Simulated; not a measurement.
# NbTe2 monolayer (2H): phonon inputs changed, part 2 of 2

Wanted: the effect of changed and faulty phonon settings on NbTe2 monolayer (2H).

DFT PBEsol, scalar-relativistic, plane waves, PAW; PAW set soft_1.

So far, highest frequency on the path or at a solved wavevector (cm⁻¹): step 3 (the dispersion) 255.

## Step 5: Test: Fermi-Dirac smearing 0.25 eV

The change under test: Fermi-Dirac smearing 0.25 eV. Smearing changes how the states near the Fermi level or the gap screen a displacement. Against the base run the input also has a 2×2×1 q mesh and a 18×18×1 k mesh.

Input file input.yaml:

```yaml
crystal:
  lattice:
    - [3.61901281, 0.0, 0.0]
    - [-1.809506405, 3.1341570301, 0.0]
    - [0.0, 0.0, 31.0]
  atoms:
    - { symbol: Nb, position: [0.3333333333, 0.6666666667, 0.3225806452] }
    - { symbol: Te, position: [0.6666666667, 0.3333333333, 0.382017359] }
    - { symbol: Te, position: [0.6666666667, 0.3333333333, 0.2631439313] }
  periodic: [true, true, false]
kpoints:
  mp_grid: { grid: [18, 18, 1] }
hamiltonian:
  xc: pbesol
  pseudopotentials: { kind: paw, paw: { folder: soft_1 }, xc_functional: pbe }
scf:
  occupations: { method: fermi_dirac, width: 0.25 }
output:
  eigenvalues: true
phonons:
  method: dfpt
  qmesh: [2, 2, 1]
  temperatures: { t_max: 1000, t_step: 50 }
  qpath:
    path:
      - [0.0, 0.0, 0.0]
      - [0.5, 0.0, 0.0]
      - [0.33333333, 0.33333333, 0.0]
      - [0.0, 0.0, 0.0]
    npoints: 10
```

Started as:

```bash
dft run input.yaml --threads 8 --pin off --max-ram 16384MiB --backend cpu --events-out ev --progress --plain --runs-dir out
```

Numbers of over 12 decimals in the logs are rounded to 6 here.

The log of the run:

```text
[...]
band count auto-derived: 32 (N_el = 45.0; filled up to band 23; 27 by the electrons, moments and atoms)
[...]
Crystal: 3 atoms, lattice volume = 351.619 Å³
Basis set: ecut = 420 eV, 6763 PW (Γ), exchange–correlation on 50×50×432 points (8 copies of the dense FFT grid, shifted against one another)
Bands: 32, of which v1, the nominal top of the filled ones, is band 23 counted from 1 (22 counted from 0)
Symmetry: 12 space group operations
k-points: 37 of 324 (irreducible under 6 space group operations, time reversal used)
[...]
SCF iter   1: F=—  HF=-18300.967881 eV  |F-HF|=—  |Δ(HF+E_count)|=         —  Δρ=2.30e-2  dr2=2.95e0  ethr=3.10e-3  ⟨swp⟩=16.8  Hψ=9488  notcnv=0
[...]
SCF iter  11: F=-18300.152184 eV  HF=-18300.152184 eV  |F-HF|=1.09e-11  |Δ(HF+E_count)|=   2.05e-8  Δρ=1.84e-8  dr2=1.07e-12  ethr=1.00e-12  ⟨swp⟩=18.4  Hψ=9091  notcnv=0
SCF 1 converged in 11 iterations: F = -18300.152184 eV  dr2 = 1.07e-12
[...]
SCF converged after 11 iterations
Free energy (F): -18300.152184 eV
[...]
Internal energy: -18299.728856 eV  (E = F + TS)
E sigma→0 (E₀):  -18299.940520 eV
Entropy (-TS):   -0.423328 eV (-141.109 meV/atom)
Fermi energy:    -4.981953 eV
[...]
--- Band table (eV; the first three rows and the last of 37) ---
  k-point 0: bands = [... 19 lower, -6.2862, -5.4030, -5.4030, -4.9092, -1.9094 (-1.9094°), -1.9094 (-1.9094°), -1.6428 (-1.6428°), -1.6428 (-1.6428°), ... 5 higher]
  k-point 1: bands = [... 19 lower, -6.2536, -5.4719, -5.4193, -4.9129, -2.0572, -1.8857 (-1.8857°), -1.8501 (-1.8501°), -1.7203 (-1.7203°), ... 5 higher]
  k-point 2: bands = [... 19 lower, -6.1593, -5.6562, -5.5063, -4.9382, -2.3553, -2.3317, -1.9231, -1.6974 (-1.6974°), ... 5 higher]
  k-point 36: bands = [... 19 lower, -7.7475, -7.6988, -6.4998, -4.5259, -3.2409, -2.5450, -1.8614, -0.5093, ... 5 higher]
  ° read free of the cell's end (the report's vacuum.weakly_bound_levels)
[...]
ASR residual: 4.457e-3 → 0.000e0 eV/Å²; symmetrization residual: 5.147e-5 eV/Å²
[...]
ASR residual per site (eV/Å²): 4.46e-3 1.75e-4 1.95e-4
  Γ frequencies (cm⁻¹): 0.00 0.00 0.00 94.58 94.58 154.37 191.17 191.17 247.56
--- Phonons (arbitrary-q DFPT): 2 irreducible q on the 2×2×1 mesh ---
[...]
interpolated dispersion: 31 rows × 9 modes
[...]
zero-point energy: 0.073100 eV/cell   skipped modes (ω ≤ 0): 3   left out of the sums: 8.33e-4 of the cell's modes: C_V's classical limit lies that fraction below 3 k_B per atom; for a crystal, a wire or a layer, F and S can be off by more, and a phonons.interpolated_qmesh denser along its periods is the remedy for the sampling
```

The job ended after 3 min (8 threads of Arm Neoverse V2, shared host; peak memory 2.9 GiB; 23 min of CPU time).

This step gave:

| Item | Value |
| --- | --- |
| sum-rule residual before enforcement | 0.004457 eV/Å² |
| lowest frequency on the path | 0 cm⁻¹ |
| highest frequency on the path or at a solved wavevector | 247.6 cm⁻¹ |
| mean frequency | 131.1 cm⁻¹ |
| highest optical mode at the zone centre (no LO-TO term) | 247.6 cm⁻¹ |
| lowest optical zone-centre mode | 94.58 cm⁻¹ |
| lowest mode on the q mesh (acoustic modes at Γ apart) | 71.24 cm⁻¹ |
| zero-point energy per atom | 24.37 meV |
| heat capacity at 300 K | 23.97 J/(mol atoms K) |
| vibrational entropy at 300 K | 40.09 J/(mol atoms K) |
| edges of the widest gap between branches, on path and mesh | 154.4, 179.5 cm⁻¹ |

Frequencies (cm⁻¹) solved at each irreducible wavevector; negative means imaginary. Frequencies by wavevector, by row:

| q in reciprocal lattice units | star | mode 1 | mode 2 | mode 3 | mode 4 | mode 5 | mode 6 | mode 7 | mode 8 | mode 9 |
| --- | --- | --- | --- | --- | --- | --- | --- | --- | --- | --- |
| 0 0 0 | 1 | 0 | 0 | 0 | 94.6 | 94.6 | 154.4 | 191.2 | 191.2 | 247.6 |
| 0 -0.5 0 | 3 | 71.2 | 72.7 | 82 | 111.9 | 134.6 | 145.5 | 179.5 | 206.3 | 212.7 |

Patterns of degenerate modes are one choice out of their space. Modes at Γ, with each element's share of the kinetic energy:

| mode | frequency (cm⁻¹) | symmetry | Nb % | Te % |
| --- | --- | --- | --- | --- |
| 1 | 0.0 | acoustic | 27 | 73 |
| 2 | 0.0 | acoustic | 27 | 73 |
| 3 | 0.0 | acoustic | 27 | 73 |
| 4 | 94.6 | E'' | 0 | 100 |
| 5 | 94.6 | E'' | 0 | 100 |
| 6 | 154.4 | A1' | 0 | 100 |
| 7 | 191.2 | E' | 73 | 27 |
| 8 | 191.2 | E' | 73 | 27 |
| 9 | 247.6 | A2'' | 73 | 27 |

With Fermi-Dirac smearing 0.25 eV the modes at Γ move by up to 13.0 cm⁻¹.

## Step 6: Test: a typed displacement of 0.0005 Å

The change under test: a typed displacement of 0.0005 Å. A short step drowns in force noise and a long one picks up anharmonic terms. Against the base run the input also has finite displacements, to which this key belongs, in place of linear response, in a 2×2×1 supercell and a 18×18×1 k mesh.

input.yaml: that of step 5 with these lines changed.

```diff
@@ -16,3 +16,3 @@
 scf:
-  occupations: { method: fermi_dirac, width: 0.25 }
+  occupations: { method: methfessel_paxton, width: 0.2 }
 output:
@@ -20,4 +20,4 @@
 phonons:
-  method: dfpt
-  qmesh: [2, 2, 1]
+  method: fd
+  supercell: [2, 2, 1]
   temperatures: { t_max: 1000, t_step: 50 }
@@ -30 +30,2 @@
     npoints: 10
+  amplitude: 0.0005
```

The log of the run:

```text
[...]
Crystal: 12 atoms, lattice volume = 1406.477 Å³
Basis set: ecut = 420 eV, 27379 PW (Γ), exchange–correlation on 100×100×432 points (8 copies of the dense FFT grid, shifted against one another)
Bands: 108, of which v1, the nominal top of the filled ones, is band 90 counted from 1 (89 counted from 0)
Symmetry: 48 space group operations
k-points: 12 of 81 (time reversal used)
[...]
SCF iter   1: F=—  HF=-73199.569763 eV  |F-HF|=—  |Δ(HF+E_count)|=         —  Δρ=4.21e-9  dr2=3.43e-13  ethr=1.00e-12  ⟨swp⟩=3.0  Hψ=3241  notcnv=0
[...]
SCF iter   2: F=-73199.569763 eV  HF=-73199.569763 eV  |F-HF|=7.28e-10  |Δ(HF+E_count)|=  1.60e-10  S|Δr|=    0.00e0  Δρ=2.58e-9  dr2=1.22e-13  ethr=1.00e-12  ⟨swp⟩=7.3  Hψ=5895  notcnv=0
SCF 1 converged in 2 iterations: F = -73199.569763 eV  dr2 = 1.22e-13
[...]
Symmetry: 2 space group operations
k-points: 25 of 81 (time reversal used)
iter 1 solved again at ethr=9.35e-10 eV; its pass at ethr=3.10e-3 eV (dr2=1.68e-6 eV) is discarded
[...]
SCF iter   9: F=-73199.569762 eV  HF=-73199.569762 eV  |F-HF|=7.28e-10  |Δ(HF+E_count)|=  1.89e-10  S|Δr|=    0.00e0  Δρ=1.69e-9  dr2=7.70e-14  ethr=1.00e-12  ⟨swp⟩=7.3  Hψ=11865  notcnv=0
SCF 2 converged in 9 iterations: F = -73199.569762 eV  dr2 = 7.70e-14
[...]
SCF iter   5: F=-73199.569762 eV  HF=-73199.569762 eV  |F-HF|=0.00e0  |Δ(HF+E_count)|=  4.37e-11  S|Δr|=    0.00e0  Δρ=1.17e-9  dr2=1.30e-14  ethr=1.00e-12  ⟨swp⟩=7.0  Hψ=11777  notcnv=0
SCF 3 converged in 5 iterations: F = -73199.569762 eV  dr2 = 1.30e-14
[...]
SCF iter   9: F=-73199.569762 eV  HF=-73199.569762 eV  |F-HF|=2.33e-10  |Δ(HF+E_count)|=  2.62e-10  S|Δr|=    0.00e0  Δρ=1.99e-9  dr2=1.42e-13  ethr=1.00e-12  ⟨swp⟩=7.0  Hψ=11685  notcnv=0
SCF 4 converged in 9 iterations: F = -73199.569762 eV  dr2 = 1.42e-13
[...]
SCF iter   5: F=-73199.569762 eV  HF=-73199.569762 eV  |F-HF|=4.07e-10  |Δ(HF+E_count)|=  1.16e-10  S|Δr|=    0.00e0  Δρ=2.66e-9  dr2=3.51e-14  ethr=1.00e-12  ⟨swp⟩=7.1  Hψ=11870  notcnv=0
SCF 5 converged in 5 iterations: F = -73199.569762 eV  dr2 = 3.51e-14
SCF converged after 2 iterations
[...]
Free energy (F): -73199.569763 eV
[...]
Internal energy: -73199.519594 eV  (E = F + TS)
E sigma→0 (E₀):  -73199.557221 eV
Entropy (-TS):   -0.050168 eV (-4.181 meV/atom)
Fermi energy:    -5.056709 eV
[...]
--- Forces (eV/Å), atoms counted from 1 ---
  atom   1  Nb    -0.00000000    -0.00000000     0.00000000
  atom   2  Te    -0.00000000    -0.00000000    -0.00021023
  atom   3  Te     0.00000000    -0.00000000     0.00021023
  atom   4  Nb    -0.00000000    -0.00000000     0.00000000
  atom   5  Te    -0.00000000    -0.00000000    -0.00021023
  atom   6  Te    -0.00000000    -0.00000000     0.00021023
  atom   7  Nb     0.00000000    -0.00000000     0.00000000
  atom   8  Te     0.00000000    -0.00000000    -0.00021023
  atom   9  Te     0.00000000    -0.00000000     0.00021023
  atom  10  Nb    -0.00000000    -0.00000000     0.00000000
  atom  11  Te    -0.00000000    -0.00000000    -0.00021023
  atom  12  Te     0.00000000    -0.00000000     0.00021023
  max |Σ_I F_I| component: 3.86e-16 eV/Å
--- Band table (eV; the first three rows and the last of 12) ---
  k-point 0: bands = [... 86 lower, -5.3967, -5.3967, -5.2510, -5.2510, -5.2510, -4.9085, -2.8617, -2.8617, ... 14 higher]
  k-point 1: bands = [... 86 lower, -5.4652, -5.4098, -5.2738, -5.0849, -5.0849, -4.9124, -2.8651, -2.8543, ... 14 higher]
  k-point 2: bands = [... 86 lower, -5.5463, -5.4893, -5.3462, -4.9755, -4.9755, -4.9386, -2.8765, -2.8765, ... 14 higher]
  k-point 11: bands = [... 86 lower, -5.6986, -5.6986, -5.1306, -5.1306, -5.1306, -4.5475, -3.2754, -3.2754, ... 14 higher]
  ° read free of the cell's end (the report's vacuum.weakly_bound_levels)
--- Phonons: 4 displaced members + reference (amplitude 0.0005 Å, Σ member SCF iterations 28) ---
  symmetry images taken by strict's conditions (phonons.symmetry_images: auto; settled by no image being taken that strict refuses)
  ASR residual: 4.684e-5 → 0.000e0 eV/Å²; symmetrization residual: 6.171e-5 eV/Å²
  largest component of a force at the reference: 2.1e-4 eV/Å
  ASR residual per site (eV/Å²): 4.68e-5 3.49e-5 3.49e-5
  Γ frequencies (cm⁻¹): 0.00 0.00 0.00 92.67 92.67 155.33 204.12 204.12 254.57
[...]
```

It took 2.9 min on 8 threads; peak memory 6.9 GiB; 23 min of CPU time.

Numbers from this step:

* atoms in the supercell: 12
* sum-rule residual before enforcement: 4.68e-5 eV/Å²
* lowest frequency on the path: -63.12 cm⁻¹
* highest frequency on the path or at a solved wavevector: 254.6 cm⁻¹
* highest optical mode at the zone centre (no LO-TO term): 254.6 cm⁻¹
* lowest optical zone-centre mode: 92.67 cm⁻¹

Patterns of degenerate modes are one choice out of their space. Modes at Γ, with each element's share of the kinetic energy:

| mode | frequency (cm⁻¹) | symmetry | Nb % | Te % |
| --- | --- | --- | --- | --- |
| 1 | 0.0 | acoustic | 27 | 73 |
| 2 | 0.0 | acoustic | 27 | 73 |
| 3 | 0.0 | acoustic | 27 | 73 |
| 4 | 92.7 | E'' | 0 | 100 |
| 5 | 92.7 | E'' | 0 | 100 |
| 6 | 155.3 | A1' | 0 | 100 |
| 7 | 204.1 | E' | 73 | 27 |
| 8 | 204.1 | E' | 73 | 27 |
| 9 | 254.6 | A2'' | 73 | 27 |

With finite displacements and a typed displacement of 0.0005 Å in place of linear response, the modes at Γ move by less than 0.1 cm⁻¹.

## Step 7: Summary of results

```json
{"highest optical mode at the zone centre (no LO-TO term), base": "255 cm⁻¹", "lowest optical zone-centre mode, base": "92.7 cm⁻¹", "highest optical mode at the zone centre (no LO-TO term), Fermi-Dirac smearing 0.25 eV": "248 cm⁻¹", "lowest optical zone-centre mode, Fermi-Dirac smearing 0.25 eV": "94.6 cm⁻¹", "highest optical mode at the zone centre (no LO-TO term), a typed displacement of 0.0005 Å": "255 cm⁻¹", "lowest optical zone-centre mode, a typed displacement of 0.0005 Å": "92.7 cm⁻¹"}
```

Of the tests that ran, the largest move (13.0 cm⁻¹) comes with Fermi-Dirac smearing 0.25 eV. With the unrelaxed cell the modes at Γ move by up to 10.3 cm⁻¹, and the result is not to be trusted. With Fermi-Dirac smearing 0.25 eV the modes at Γ move by up to 13.0 cm⁻¹. With finite displacements and a typed displacement of 0.0005 Å in place of linear response, the modes at Γ move by less than 0.1 cm⁻¹. The base run itself has imaginary modes: it ran to its end, but the structure is not a minimum. With no gap, or one that is small against the smearing, the frequencies hang on the k mesh and the smearing, most of all near Kohn anomalies. The phonon runs are without spin polarisation, although the cell has an odd electron count. In a sheet or slab the interpolated bending branch near Γ is rough, since the rotational sum rule isn't imposed. Spin-orbit coupling is left out, which can matter for the heavy elements here. The PAW files were made for PBE and serve the other functionals too. The starting cell was built on a prototype and not taken from a measurement. These are harmonic frequencies at zero temperature: anharmonic shifts, linewidths and thermal expansion are left out.

[Logs are printed without paths, hosts, clocks, repeated set-up lines and the standing remarks that a program may print on its own settings, such as how far it seeks lower states.]

[Hosts, paths, dates, database ids (printed as entryN), source tags and the programs' standing remarks are cut or masked in the printed files.]
